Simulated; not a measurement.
# What other settings do to the phonons of MgBe2 (built on the sites of a database entry of Ba2Cd)

Which inputs matter for the phonons of MgBe2 (built on the sites of a database entry of Ba2Cd), and which break the run?

Program: an electronic-structure code. Level of theory: DFT PBEsol, scalar-relativistic, plane waves, PAW. Results are calculated unless marked as measured.

Most raw output is cut from this account.

The structure was built from a prototype and need not be the compound's stable phase.

### Step 1. The structure

It takes space group I4/mmm (No. 139, tetragonal). The conventional cell has a = 2.774 Å, b = 2.774 Å, c = 9.422 Å, α = 90.00°, β = 90.00°, γ = 90.00°. Nearest to Be lie 8 Be at 2.19 to 2.77 Å and 5 Mg at 2.71 to 2.84 Å. Nearest to Mg lie 10 Be at 2.71 to 2.84 Å and 4 Mg at 2.77 Å. Farther neighbours are not listed.

### Step 2. Linear response at the zone centre

The cell comes from relaxations at this level that are not shown. The zone centre comes first: it holds the modes that light can see, as far as symmetry allows. No field response is asked, since the mesh shows no gap.

The input, input.yaml:

```yaml
crystal:
  lattice:
    - [-1.3868309658, 1.3868309658, 4.7111559481]
    - [1.3868309658, -1.3868309658, 4.7111559481]
    - [1.3868309658, 1.3868309658, -4.7111559481]
  atoms:
    - { symbol: Be, position: [0.3015106231, 0.3015106231, 0.0] }
    - { symbol: Be, position: [0.6984893769, 0.6984893769, 0.0] }
    - { symbol: Mg, position: [0.0, 0.0, 0.0] }
kpoints:
  mp_grid: { grid: [20, 20, 20] }
hamiltonian:
  xc: pbesol
scf:
  occupations: { method: methfessel_paxton, width: 0.15 }
output:
  eigenvalues: true
phonons:
  method: dfpt
```

Run with:

```sh
dft run input.yaml --threads 4 --pin off --max-ram 7168MiB --backend cpu --events-out ev --progress --plain --runs-dir out
```

Wall time 61 s (4 threads of Arm Neoverse V2, shared host); peak memory 1.6 GiB.

This step gave:

- volume per atom: 12.08 Å³
- gap on the k-mesh: 0 eV
- sum-rule residual before enforcement: 1.02e-4 eV/Å²
- point group: 4/mmm
- highest optical mode at the zone centre (no LO-TO term): 562.2 cm⁻¹
- lowest optical zone-centre mode: 269.1 cm⁻¹

Patterns of degenerate modes are one choice out of their space. Modes at Γ, with each element's share of the kinetic energy:

| mode | frequency (cm⁻¹) | symmetry | Be % | Mg % |
| --- | --- | --- | --- | --- |
| 1 | 0.0 | acoustic | 43 | 57 |
| 2 | 0.0 | acoustic | 43 | 57 |
| 3 | 0.0 | acoustic | 43 | 57 |
| 4 | 269.1 | Eu | 57 | 43 |
| 5 | 269.1 | Eu | 57 | 43 |
| 6 | 357.9 | A2u | 57 | 43 |
| 7 | 497.4 | A1g | 100 | 0 |
| 8 | 562.2 | Eg | 100 | 0 |
| 9 | 562.2 | Eg | 100 | 0 |

Displacements in mode 4 (269.1 cm⁻¹), the largest set to 1:
```
Be1 -1.00  0.00  0.00
Be2 -1.00  0.00  0.00
Mg3  0.74  0.00  0.00
```

Displacements in mode 6 (357.9 cm⁻¹), the largest set to 1:
```
Be1  0.00  0.00 -1.00
Be2  0.00  0.00 -1.00
Mg3  0.00  0.00  0.74
```

Before it was imposed, the acoustic sum rule was missed by 1.0e-4 eV/Å². Small misses are needed for a sound result but don't prove that mesh and cutoff are converged. The lowest optical mode is real, 269 cm⁻¹.

### Step 3. Response at finite wavevector

Stability and thermal properties need the whole zone. Linear response on a 2×2×2 q mesh gives force constants as far as a supercell of that size would.

input.yaml: that of step 2 with these lines changed.

```diff
@@ -19 +19,10 @@
   method: dfpt
+  qmesh: [2, 2, 2]
+  temperatures: { t_max: 1000, t_step: 50 }
+  qpath:
+    path:
+      - [[0.0, 0.0, 0.0], [0.0, 0.0, 0.5], [0.25, 0.25, 0.25], [0.0, 0.5, 0.0], [0.0, 0.0, 0.0], [0.5, 0.5, -0.5], [0.27166367, 0.72833633, -0.27166367]]
+      - [[-0.27166367, 0.27166367, 0.27166367], [0.0, 0.0, 0.0]]
+      - [[0.0, 0.0, 0.5], [-0.04332735, 0.04332735, 0.5]]
+      - [[0.5, 0.5, -0.04332735], [0.5, 0.5, -0.5]]
+    npoints: 10
```

Wall time 5.4 min (4 threads); peak memory 2.2 GiB; 21 min of CPU time.

Numbers from this step:

```yaml
sum_rule_residual_before_enforcement: 1.19e-4 eV/Å²
lowest_frequency_on_the_path: -205.1 cm⁻¹
highest_frequency_on_the_path_or_at_a_solved_wavevector: 567.2 cm⁻¹
lowest_mode_on_the_q_mesh_acoustic_modes_at_gamma_apart: -205.2 cm⁻¹
```

Frequencies (cm⁻¹) solved at each irreducible wavevector; negative means imaginary. Frequencies by wavevector, by row:

| q in reciprocal lattice units | star | mode 1 | mode 2 | mode 3 | mode 4 | mode 5 | mode 6 | mode 7 | mode 8 | mode 9 |
| --- | --- | --- | --- | --- | --- | --- | --- | --- | --- | --- |
| 0 0 0 | 1 | 0 | 0 | 0 | 269.1 | 269.1 | 357.9 | 497.4 | 562.2 | 562.2 |
| 0 0 -0.5 | 2 | -205.2 | -194.6 | 202.9 | 350.5 | 365.6 | 394.8 | 406.5 | 522.1 | 528 |
| 0 -0.5 0 | 4 | -71.1 | 134.6 | 183.1 | 236.6 | 365.7 | 470.2 | 479.2 | 489 | 495.8 |
| -0.5 -0.5 -0.5 | 1 | 168.9 | 168.9 | 218.4 | 218.4 | 224.7 | 267.1 | 402.5 | 567.2 | 567.2 |

Symmetry leaves 4 wavevectors to solve. The lowest mode among them, the acoustic zeros apart, lies at q = (0, 0, -0.5) and is imaginary, 205.2i cm⁻¹, so the energy falls along it.

### Step 4. Test: field response on

The change under test: field response on. The response to a static field needs a gap. Against the base run the input also has no q mesh and a cap on SCF iterations.

input.yaml, the sections that differ from step 3:

```yaml
scf:
  occupations: { method: methfessel_paxton, width: 0.15 }
  max_iter: 50
phonons:
  method: dfpt
  dielectric: true
  rigid_motions: translations
# crystal, kpoints, hamiltonian, output: as in step 3
```

It took 15 s on 4 threads; peak memory 1 GiB.

The run ended with an error after its SCF cycle had converged; no result of it is taken.

The fault put into the input: a field response asked of a metal.

### Step 5. Test: a typed displacement of 0.03 Å

The change under test: a typed displacement of 0.03 Å. A short step drowns in force noise and a long one picks up anharmonic terms. Against the base run the input also has finite displacements, to which this key belongs, in place of linear response, in a 2×2×2 supercell.

input.yaml, the sections that differ from step 4:

```yaml
scf:
  occupations: { method: methfessel_paxton, width: 0.15 }
phonons:
  method: fd
  supercell: [2, 2, 2]
  temperatures: { t_max: 1000, t_step: 50 }
  qpath:
    path:
      - [[0.0, 0.0, 0.0], [0.0, 0.0, 0.5], [0.25, 0.25, 0.25], [0.0, 0.5, 0.0], [0.0, 0.0, 0.0], [0.5, 0.5, -0.5], [0.27166367, 0.72833633, -0.27166367]]
      - [[-0.27166367, 0.27166367, 0.27166367], [0.0, 0.0, 0.0]]
      - [[0.0, 0.0, 0.5], [-0.04332735, 0.04332735, 0.5]]
      - [[0.5, 0.5, -0.04332735], [0.5, 0.5, -0.5]]
    npoints: 10
  amplitude: 0.03
# crystal, kpoints, hamiltonian, output: as in step 4
```

Elapsed: 4.5 min, on 4 threads; peak memory 4.3 GiB.

The run was cut off at the time limit after its SCF cycle had converged; no result of it is taken.

The program's message: “Warning: rende”

### Step 6. Test: shifted k mesh

The change under test: shifted k mesh. A shifted mesh samples other points and can lower the symmetry.

input.yaml: that of step 5 with these lines changed.

```diff
@@ -10,3 +10,3 @@
 kpoints:
-  mp_grid: { grid: [20, 20, 20] }
+  mp_grid: { grid: [20, 20, 20], shift: [0.5, 0.5, 0.5] }
 hamiltonian:
@@ -18,4 +18,4 @@
 phonons:
-  method: fd
-  supercell: [2, 2, 2]
+  method: dfpt
+  qmesh: [2, 2, 2]
   temperatures: { t_max: 1000, t_step: 50 }
@@ -28,2 +28 @@
     npoints: 10
-  amplitude: 0.03
```

The job ended after 3.5 min (4 threads; peak memory 2.2 GiB).

The run was cut off at the time limit after its SCF cycle had converged; no result of it is taken.

The program's message: “Warning: rende”

### Step 7. What came out

* highest optical mode at the zone centre (no LO-TO term), base: 562 cm⁻¹
* lowest optical zone-centre mode, base: 269 cm⁻¹

With field response on the run ended with an error: a field response asked of a metal. With a typed displacement of 0.03 Å the run was stopped at its time limit after 268 s, which says nothing on the setting. With shifted k mesh the run was stopped at its time limit after 211 s, which says nothing on the setting. The base run itself has imaginary modes: it ran to its end, but the structure is not a minimum. The q mesh stands for a supercell only 5.5 Å across, so branches between the solved wavevectors are rough. With no gap, or one that is small against the smearing, the frequencies hang on the k mesh and the smearing, most of all near Kohn anomalies. The starting cell was built on a prototype and not taken from a measurement, so the phase need not exist. These are harmonic frequencies at zero temperature: anharmonic shifts, linewidths and thermal expansion are left out.

[Logs are printed without paths, hosts, clocks, repeated set-up lines and the standing remarks that a program may print on its own settings, such as how far it seeks lower states.]

[Hosts, paths, dates, database ids (printed as entryN), source tags and the programs' standing remarks are cut or masked in the printed files.]
